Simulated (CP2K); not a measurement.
Consider benzofuran at its PBE geometry (Å).

```xyz
15

C    -1.8985   -0.7680   -0.0384
C    -2.0195    0.6221    0.1570
C    -0.8932    1.4458    0.2256
C     0.3391    0.8155    0.0907
O     1.5705    1.4368    0.1267
C     2.5043    0.4267   -0.0349
C     1.9221   -0.7955   -0.1721
C     0.4987   -0.5739   -0.0967
C    -0.6514   -1.3796   -0.1646
H    -2.8014   -1.3761   -0.0896
H    -3.0097    1.0650    0.2605
H    -0.9692    2.5208    0.3791
H     3.5374    0.7548   -0.0277
H     2.4427   -1.7377   -0.3047
H    -0.5720   -2.4566   -0.3108
```

Method: CP2K XAS_TDP, all-electron GAPW, PBEh(45%), aug-cc-pVDZ, TDA, GW2X-corrected core level, no relativity.

**Question.** Predict the bright core excitations at the O K edge.

Leading lines: O5 535.39 eV. The leading line of an atom is its first one with 35 % of the strongest within 2.5 eV of its lowest line over the strength cut. Core ionisation energies at this level: O5 539.32 eV.

The first six lines of each atom with a strength over 0.0015:

```csv
atom,energy (eV),states,"strength, one atom",above the computed threshold
O5 (bonded to 2 C),535.39,1,0.0220,
,537.15,1,0.0020,
,538.27,1,0.0113,
,538.43,1,0.0104,
,538.59,1,0.0026,
,538.92,1,0.0254,
```

Lines are vertical, at one geometry, with no vibrational structure. GW2X ionisation energies and lines can be off by 1 to 2 eV either way, and a good line position may hide errors that cancel. These values hold no scalar relativity, about 0.4 eV for O 1s. Rydberg lines, and the discretised continuum above threshold, depend on the basis and the box.

Cost of the run (CP2K, core-level spectrum, PBEh(45%), all-electron, C8H6O, 15 atoms, basis aug-cc-pVDZ): 52 s of wall time on 2 threads of Arm Neoverse V2, shared host.

[Banner, clock and machine lines of the logs are left out without a mark of their own.]

[Logs are printed without paths, hosts, clocks, repeated set-up lines and the standing remarks that a program may print on its own settings, such as how far it seeks lower states.]

[Hosts, paths, dates, database ids (printed as entryN), source tags and the programs' standing remarks are cut or masked in the printed files.]
